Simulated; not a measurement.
# Scatterers in a linear As chain

Which defect blocks the current most, and in which spin?

Program: an electronic-structure code. Level of theory: DFT LDA, plane waves, PAW; relaxation of a chain's period, in the first sound run; inputs show where later runs differ. Results are calculated unless marked as measured.

This is a report of a sequence of runs, with most program output left out.

## (1) Set-up

The cell holds 1 atom: 1 As. Its edges and angles: a = 7.500 Å, b = 7.500 Å, c = 2.213 Å, α = 90.0°, β = 90.0°, γ = 90.0°. Vacuum lies along a and b. The structure's axis is c.

## (2) Relaxation of atoms and period

Band widths follow the bond lengths, so the chain is relaxed first. The atoms and the third cell vector are free; the box across stays fixed as vacuum. Moments are seeded so that a magnetic state can form if it lies lower. A Fermi-Dirac smearing is set since the result may be a metal. The pressure printed is a third of the stress's trace over the whole box, vacuum included; only the stress along the axis is relaxed.

input.yaml reads:

```yaml
crystal:
  lattice:
    - [7.5, 0.0, 0.0]
    - [0.0, 7.5, 0.0]
    - [0.0, 0.0, 2.2134]
  atoms:
    - { symbol: As, position: [0.5, 0.5, 0.0], spin: 0.3 }
magnetization:
  spin_polarized: true
kpoints:
  mp_grid: { grid: [1, 1, 37] }
scf:
  occupations: { method: fermi_dirac, width: 0.05 }
hamiltonian:
  xc: lda
relax:
  cell: { fix: [a, b, alpha, beta, gamma] }
  max_steps: 60
```

Run with:

```
dft run input.yaml --threads 4 --pin off --max-ram 8192MiB --backend cpu --events-out ev --progress --plain --runs-dir out
```

Elapsed: 1.9 s, on 4 threads of AMD EPYC 9B45 (Zen 5), shared host; peak memory 0.43 GiB.

Step by step:

```
step  energy less that of the first step (eV)  largest force component (eV/Å)  pressure (GPa)  volume (Å³)
   1                                   0.0000                          0.0000            1.29       124.50
   2                                  -0.0411                          0.0000            0.26       127.76
   3                                  -0.0423                          0.0000            0.11       128.34
   4                                  -0.0423                          0.0000            0.08       128.46
  5*                                  -0.0424                          0.0000            0.08       128.46
```

Relaxation steps marked * repeat the geometry before them on a plane-wave basis chosen anew for their cell, so energy and pressure can jump there.

```
cell as run  before  after  change
      c (Å)   2.213  2.284  +3.2 %
```

Final coordinates:

```cif
data_structure
_symmetry_space_group_name_H-M 'P 1'
_symmetry_Int_Tables_number 1
_cell_length_a 7.5000
_cell_length_b 7.5000
_cell_length_c 2.2837
_cell_angle_alpha 90.000
_cell_angle_beta 90.000
_cell_angle_gamma 90.000
_cell_volume 128.46
loop_
_atom_site_label
_atom_site_type_symbol
_atom_site_fract_x
_atom_site_fract_y
_atom_site_fract_z
_atom_site_occupancy
As1 As 0.50000 0.50000 0.00000 1
```

This step gave:

```
energy at zero smearing    : -4772.2479 eV
cell length along the wire : 2.284 Å
```

The cell's length comes to 2.284 Å with no moment.

## (3) The perfect wire

This step: DFT LDA, plane waves, PAW; channels and complex bands of a perfect chain.

At the relaxed period the Bloch states of the perfect chain are found at each energy: those that move forward count the open channels, and those that decay describe how a disturbance dies away inside the wire itself. An energy step of 0.035 eV is under the 0.039 eV that the program asks for its thermal average at 300 K.

input.yaml reads:

```yaml
crystal:
  lattice:
    - [7.5, 0.0, 0.0]
    - [0.0, 7.5, 0.0]
    - [0.0, 0.0, 2.283674132]
  atoms:
    - { symbol: As, position: [0.5, 0.5, 0.0] }
kpoints:
  mp_grid: { grid: [1, 1, 36] }
scf:
  occupations: { method: fermi_dirac, width: 0.05 }
hamiltonian:
  xc: lda
output:
  transmission:
    e_range: [-2, 2]
    de: 0.035
    kmesh: [1, 1]
    reduced_basis: true
    leads: [[0, 0]]
```

The job ended after 2.6 s (4 threads; peak memory 0.49 GiB).

Numbers from this step:

* energy at zero smearing: -4772.2454 eV
* channels at the energy nearest the Fermi level, one spin: 3
* conductance of the lead as this run defines it: 3.000 G₀
* band gap: 0 eV

The open channels of the lead, one spin stays at 3 for energy from -2 to 1.99 eV.

The slowest values at each energy, most degenerate partners merged, listed up to 1.5 1/Å. The Im kz of the slowest decaying states by energy, zero at the Fermi level:

```
energy (eV)  decay 1 (Å⁻¹)  decay 2 (Å⁻¹)  decay 3 (Å⁻¹)  decay 4 (Å⁻¹)
     -2.000           1.24           1.40              -              -
     -1.790           1.22           1.38           1.49              -
     -1.615           1.20           1.37           1.47              -
     -1.405           1.17           1.35           1.45           1.49
     -1.195           1.15           1.32           1.43           1.47
     -0.985           1.13           1.30           1.41           1.45
     -0.810           1.10           1.29           1.40           1.43
     -0.600           1.08           1.26           1.38           1.42
     -0.390           1.05           1.24           1.36           1.40
     -0.215           1.03           1.22           1.34           1.38
     -0.005           1.00           1.20           1.32           1.36
      0.205          0.974           1.18           1.30           1.34
      0.415          0.945           1.15           1.27           1.32
      0.590          0.920           1.13           1.26           1.30
      0.800          0.889           1.11           1.23           1.28
      1.010          0.857           1.08           1.21           1.26
      1.185          0.829           1.06           1.19           1.24
      1.395          0.795           1.03           1.17           1.22
      1.605          0.759           1.01           1.14           1.20
      1.815          0.721          0.979           1.12           1.18
```

By hand: the program gives 4.1323 × 10^14 S/m² over the cell's cross-section of 56.25 Å² = 5.625 × 10^-19 m², so one cell conducts 2.324 × 10^-4 S. Divided by G0 = 2e²/h = 7.748 × 10^-5 S this is 3.00 G0, a resistance of 4.30 kΩ.

At the computed energy nearest the Fermi level there are 3 channels a spin, and the thermal average gives 3.00 G₀.

## (4) Relaxation of the scattering region, 14 atoms, defect one As replaced by Nb

This step: DFT LDA, plane waves, PAW; relaxation of a junction in a chain, ends held.

System of this step: linear As chain, one As replaced by Nb. The cell holds 14 atoms: 13 As and 1 Nb. Cell: a = 7.500 Å, b = 7.500 Å, c = 32.781 Å, α = 90.0°, β = 90.0°, γ = 90.0°. Regions: held atoms, 7 atoms (7 As); free atoms, 7 atoms (6 As and 1 Nb). Vacuum lies along a and b. The structure's axis is c.

7 atoms at the defect are free to relax, while 7 stay where the perfect chain has them, so that the ends still repeat as a lead.

input.yaml reads:

```yaml
crystal:
  lattice:
    - [7.5, 0.0, 0.0]
    - [0.0, 7.5, 0.0]
    - [0.0, 0.0, 32.7814378487]
  atoms:
    - { symbol: As, position: [0.5, 0.5, 0.0] }
    - { symbol: As, position: [0.5, 0.5, 0.069663635] }
    - { symbol: As, position: [0.5, 0.5, 0.139327271] }
    - { symbol: As, position: [0.5, 0.5, 0.208990906] }
    - { symbol: As, position: [0.5, 0.5, 0.278654541] }
    - { symbol: As, position: [0.5, 0.5, 0.348318177] }
    - { symbol: As, position: [0.5, 0.5, 0.417981812] }
    - { symbol: Nb, position: [0.5, 0.5, 0.5], spin: 2.0 }
    - { symbol: As, position: [0.5, 0.5, 0.582018188] }
    - { symbol: As, position: [0.5, 0.5, 0.651681823] }
    - { symbol: As, position: [0.5, 0.5, 0.721345459] }
    - { symbol: As, position: [0.5, 0.5, 0.791009094] }
    - { symbol: As, position: [0.5, 0.5, 0.860672729] }
    - { symbol: As, position: [0.5, 0.5, 0.930336365] }
magnetization:
  spin_polarized: true
kpoints:
  mp_grid: { grid: [1, 1, 2] }
scf:
  occupations: { method: fermi_dirac, width: 0.05 }
hamiltonian:
  xc: lda
relax:
  constraints: [{ sites: [0, 1, 2, 3, 11, 12, 13] }]
  f_tol: 0.03
  max_steps: 40
```

The job ended after 46 s (4 threads; peak memory 3.7 GiB).

Step by step:

```
step  energy less that of the first step (eV)  largest force component (eV/Å)
   1                                   0.0000                          1.5674
   2                                  -0.5747                          0.6354
   3                                  -0.6171                          0.3389
   4                                  -0.6635                          0.4827
   5                                  -0.7228                          0.4518
   6                                  -0.5480                          1.5823
   7                                  -0.7781                          0.0440
   8                                  -0.7783                          0.0059
```

Relaxation step 6 was tried and not accepted.

The run keeps the 16 symmetry operations that it works with, so distortions that break them were not tested.

The atoms that moved most (Å):

```
atom     dx     dy      dz  length
 As6  0.000  0.000   0.352   0.352
As10  0.000  0.000  -0.352   0.352
 As9  0.000  0.000  -0.241   0.241
 As7  0.000  0.000   0.241   0.241
As11  0.000  0.000   0.082   0.082
 As5  0.000  0.000  -0.082   0.082
```

This step gave:

| Quantity | Value |
| --- | --- |
| energy at zero smearing | -66477.2657 eV |
| total moment | 3.192 μB |
| absolute moment | 4.192 μB |

Site moment by atom:

```
atom  site moment (μB)
 As1              0.02
 As2             -0.03
 As3              0.01
 As4              0.00
 As5             -0.02
 As6              0.08
 As7             -0.04
 Nb8              1.49
 As9             -0.04
As10              0.08
As11             -0.02
As12              0.00
As13              0.01
As14             -0.03
```

The largest force component on a free atom ends at 0.006 eV/Å, under the limit of 0.03. Nb ends nearest to As at 2.45 Å and As at 2.45 Å; its sphere holds +1.49 μB.

## (5) Transmission between the leads, 14 atoms, spin collinear, defect one As replaced by Nb

This step: DFT LDA, plane waves, PAW; transmission of a junction in a chain.

The cell is now read as a scatterer between two semi-infinite leads, named by two sites one period apart. The scattering states in its self-consistent potential are matched to the leads' states at each energy. One point across is taken, as for a wire in vacuum.

input.yaml reads:

```yaml
crystal:
  lattice:
    - [7.5, 0.0, 0.0]
    - [0.0, 7.5, 0.0]
    - [0.0, 0.0, 32.7814378487]
  atoms:
    - { symbol: As, position: [0.5, 0.5, 0.0] }
    - { symbol: As, position: [0.5, 0.5, 0.069663635] }
    - { symbol: As, position: [0.5, 0.5, 0.139327271] }
    - { symbol: As, position: [0.5, 0.5, 0.208990906] }
    - { symbol: As, position: [0.5, 0.5, 0.2761611622] }
    - { symbol: As, position: [0.5, 0.5, 0.3590558945], spin: 0.08 }
    - { symbol: As, position: [0.5, 0.5, 0.4253469137] }
    - { symbol: Nb, position: [0.5, 0.5, 0.5], spin: 1.49 }
    - { symbol: As, position: [0.5, 0.5, 0.5746530863] }
    - { symbol: As, position: [0.5, 0.5, 0.6409441055], spin: 0.08 }
    - { symbol: As, position: [0.5, 0.5, 0.7238388378] }
    - { symbol: As, position: [0.5, 0.5, 0.791009094] }
    - { symbol: As, position: [0.5, 0.5, 0.860672729] }
    - { symbol: As, position: [0.5, 0.5, 0.930336365] }
magnetization:
  spin_polarized: true
kpoints:
  mp_grid: { grid: [1, 1, 4] }
scf:
  occupations: { method: fermi_dirac, width: 0.05 }
hamiltonian:
  xc: lda
output:
  transmission:
    e_range: [-2, 2]
    de: 0.035
    kmesh: [1, 1]
    reduced_basis: true
    leads: [[13, 0]]
  dos: { projected: true, e_range: [-4, 3] }
  write_potential: true
  write_density: true
  volumetric_format: npy
  elf: true
```

The job ended after 1.8 min (4 threads; peak memory 5.2 GiB; 6.7 min of CPU time).

Numbers from this step:

```yaml
energy_at_zero_smearing: -66477.2988 eV
total_moment: 2.772 μB
absolute_moment: 4.180 μB
transmission_at_the_energy_nearest_the_fermi_level_spin_up: 0.7607
transmission_at_the_energy_nearest_the_fermi_level_spin_down: 1.548
channels_at_the_energy_nearest_the_fermi_level_spin_up: 3
channels_at_the_energy_nearest_the_fermi_level_spin_down: 3
step_of_the_lead_s_hamiltonian: 156.7 meV
conductance_of_the_junction: 1.165 G₀
```

Transmission against energy, zero at the Fermi level:

```
energy (eV)  spin up  spin down
     -2.000     1.24       2.29
     -1.895     2.38       1.97
     -1.825     1.70       2.42
     -1.790     1.18       2.23
     -1.685    0.587      0.779
     -1.615    0.463      0.495
     -1.510    0.369      0.347
     -1.405    0.316      0.280
     -1.300    0.284      0.238
     -1.195    0.266      0.208
     -1.090    0.264      0.186
     -0.985    0.286      0.169
     -0.915    0.323      0.161
     -0.810    0.451      0.155
     -0.705    0.788      0.158
     -0.600     1.56      0.173
     -0.495     2.13      0.211
     -0.390     1.67      0.288
     -0.320     2.02      0.376
     -0.285     1.04      0.437
     -0.215    0.911      0.601
     -0.110    0.795      0.993
     -0.005    0.761       1.55
      0.100    0.790       2.00
      0.205    0.885       2.03
      0.310     1.06       1.82
      0.415     1.35       1.65
      0.485     1.60       1.60
      0.590     1.96       1.65
      0.660     2.07       1.76
      0.695     2.05       1.83
      0.800     1.74       2.04
      0.905     1.32       1.99
      1.010    0.996       1.61
      1.080    0.848       2.15
      1.115    0.790       1.03
      1.185    0.700      0.828
      1.290    0.613      0.620
      1.395    0.568      0.499
      1.500    0.552      0.430
      1.605    0.560      0.394
      1.710    0.590      0.377
      1.815    0.645      0.372
      1.885    0.697      0.373
```

Open channels of the lead against energy, zero at the Fermi level:

```
energy (eV)  spin up  spin down
      -2.00        3          3
      -1.90        3          3
      -1.79        3          3
      -1.69        3          3
      -1.58        3          3
      -1.48        3          3
      -1.37        3          3
      -1.23        3          3
      -1.12        3          3
      -1.02        3          3
      -0.92        3          3
      -0.81        3          3
      -0.70        3          3
      -0.60        3          3
      -0.49        3          3
      -0.39        3          3
      -0.28        3          3
      -0.18        3          3
      -0.07        3          3
      -0.01        3          3
       0.07        3          3
       0.17        3          3
       0.28        3          3
       0.38        3          3
       0.48        3          3
       0.59        3          3
       0.69        3          3
       0.80        3          3
       0.91        3          3
       1.01        3          3
       1.11        3          3
       1.22        3          3
       1.36        3          3
       1.47        3          3
       1.57        3          3
       1.68        3          3
       1.78        3          3
       1.89        3          3
       1.99        3          3
```

Projected DOS an atom over height of the atomic layer and energy from the Fermi level. Layers: As As As As As As As Nb As As As As As As (hydrogen named only where alone); broadened by a Gaussian of 0.15 eV, since few k-points sample the long cell.

Ten even steps from '0' (0.06 states/eV) to '9' (6.10 states/eV), each cell a mean:
```
10001004001000
10011004001100
01101111111011
01100110110011
01001101011001
01001106011001
00000109010000
10100106010010
20202102012020
10101000001010
01001000001001
02001000001002
11010120210101
21121341431211
22332342432332
23331111111333
00000000000000
00000000000000
00000000000000
00000000000000
00000000000000
00000000000000
```
Columns: height of the atomic layer (Å) from 0 to 30.5 (not evenly spaced); rows upwards: energy from the Fermi level (eV) from -3.98 to 1.47.

Site moment by atom:

```
atom  site moment (μB)
 As1              0.02
 As2             -0.04
 As3              0.00
 As4              0.00
 As5             -0.03
 As6              0.07
 As7             -0.04
 Nb8              1.44
 As9             -0.04
As10              0.07
As11             -0.03
As12              0.00
As13              0.00
As14             -0.04
```

Spin density in the ca plane at fractional y = 0.500, with atoms of As and Nb within 0.2 Å of it.

Ten even steps from '0' (-0.02 e/Å³) to '9' (0.47 e/Å³), each cell a mean:
```
00000000000000000000000000000000000000000000
00000000000000000000000000000000000000000000
00000000000000000000000000000000000000000000
00000000000000000000000000000000000000000000
00000000000000000000000000000000000000000000
00000000000000000000000011110000000000000000
00000000000000000000000123421000000000000000
00000000000000000000000147842000000000000000
00000000000000000000000258963100000000000000
00000000000000000000001389994100000000000000
00000000000000000000001378883100000000000000
00000000000000000000000149952100000000000000
00000000000000000000000135531000000000000000
00000000000000000000000112211000000000000000
00000000000000000000000001110000000000000000
00000000000000000000000000000000000000000000
00000000000000000000000000000000000000000000
00000000000000000000000000000000000000000000
00000000000000000000000000000000000000000000
00000000000000000000000000000000000000000000
```
Columns run along c (16.0 Å, from fractional 0.22 to 0.71 of the cell), rows up along a (7.5 Å). Atoms in or near the plane, at fractional coordinates: As at (0.28, 0.50), As at (0.36, 0.50), As at (0.43, 0.50), Nb at (0.50, 0.50), As at (0.57, 0.50), As at (0.64, 0.50).

Electrostatic potential energy in the ca plane at fractional y = 0.500, with atoms of As and Nb within 0.2 Å of it. With pseudopotentials it is smooth inside the atoms' cores, unlike the true potential.

Ten even steps from '0' (-22 eV) to '9' (3 eV), each cell a mean:
```
99999999999999999999999999999999999999999999
99999999999999999999999999999999999999999999
99999999999999999999999999999999999999999999
99999999999999999999999999999999999999999999
99999999999999999999999999999999999999999999
99999999999999999999999988889999999999999999
78888778899877789877788875567888778888778999
24764124788521267521367620025763124763124788
51431651476146314146326300002532651421651576
93114993265199802199814100000416993116993364
92213992375179603179615200001424992213982475
12551112687311136312146410004651112551112687
57886556898754578754678753347886457886457898
89999889999988899988899887778998889998889999
99999999999999999999999998899999999999999999
99999999999999999999999999999999999999999999
99999999999999999999999999999999999999999999
99999999999999999999999999999999999999999999
99999999999999999999999999999999999999999999
99999999999999999999999999999999999999999999
```
Columns run along c (16.0 Å, from fractional 0.22 to 0.71 of the cell; values clipped at the 3rd and 97th percentile), rows up along a (7.5 Å). Atoms in or near the plane, at fractional coordinates: As at (0.28, 0.50), As at (0.36, 0.50), As at (0.43, 0.50), Nb at (0.50, 0.50), As at (0.57, 0.50), As at (0.64, 0.50).

ELF in the ca plane at fractional y = 0.500, with atoms of As and Nb within 0.2 Å of it. It is the smooth field of the valence electrons, not physical close to the nuclei.

Values, 11 rows by 16 columns, each cell a mean:
```
0.00 0.00 0.00 0.00 0.00 0.00 0.00 0.00 0.07 0.28 0.07 0.00 0.00 0.00 0.00 0.00
0.06 0.07 0.08 0.02 0.07 0.07 0.05 0.07 0.20 0.36 0.20 0.07 0.05 0.07 0.07 0.02
0.30 0.31 0.38 0.11 0.36 0.30 0.29 0.34 0.34 0.47 0.34 0.34 0.29 0.30 0.36 0.11
0.60 0.57 0.69 0.29 0.68 0.56 0.58 0.66 0.37 0.48 0.37 0.66 0.58 0.56 0.68 0.29
0.58 0.56 0.60 0.45 0.61 0.56 0.57 0.61 0.42 0.71 0.42 0.61 0.57 0.56 0.61 0.45
0.45 0.44 0.43 0.48 0.46 0.45 0.45 0.46 0.49 0.53 0.49 0.46 0.45 0.45 0.46 0.48
0.62 0.59 0.68 0.41 0.68 0.60 0.61 0.67 0.39 0.67 0.39 0.67 0.61 0.60 0.68 0.41
0.53 0.51 0.63 0.23 0.62 0.50 0.52 0.60 0.37 0.46 0.37 0.60 0.52 0.50 0.62 0.23
0.21 0.23 0.27 0.07 0.25 0.22 0.20 0.24 0.30 0.45 0.30 0.24 0.20 0.22 0.25 0.07
0.03 0.04 0.04 0.01 0.04 0.04 0.03 0.03 0.16 0.34 0.16 0.03 0.03 0.04 0.04 0.01
0.00 0.00 0.00 0.00 0.00 0.00 0.00 0.00 0.05 0.28 0.05 0.00 0.00 0.00 0.00 0.00
```
Columns run along c (16.0 Å, from fractional 0.22 to 0.71 of the cell), rows up along a (7.5 Å). Atoms in or near the plane, at fractional coordinates: As at (0.28, 0.50), As at (0.36, 0.50), As at (0.43, 0.50), Nb at (0.50, 0.50), As at (0.57, 0.50), As at (0.64, 0.50).

By hand: the program gives 1.6051 × 10^14 S/m² over the cell's cross-section of 56.25 Å² = 5.625 × 10^-19 m², so one cell conducts 9.029 × 10^-5 S. Divided by G0 = 2e²/h = 7.748 × 10^-5 S this is 1.17 G0, a resistance of 11.1 kΩ.

The conductance is 1.17 G₀, with 3 spin-up and 3 spin-down channels open in the lead. The lead's Hamiltonian steps by 156.7 meV, which the program calls too much for a lead. The largest term of the program's error estimate is 68 %.

[end of part 1 of 3]

[Logs are printed without paths, hosts, clocks, repeated set-up lines and the standing remarks that a program may print on its own settings, such as how far it seeks lower states.]

[Hosts, paths, dates, database ids (printed as entryN), source tags and the programs' standing remarks are cut or masked in the printed files.]
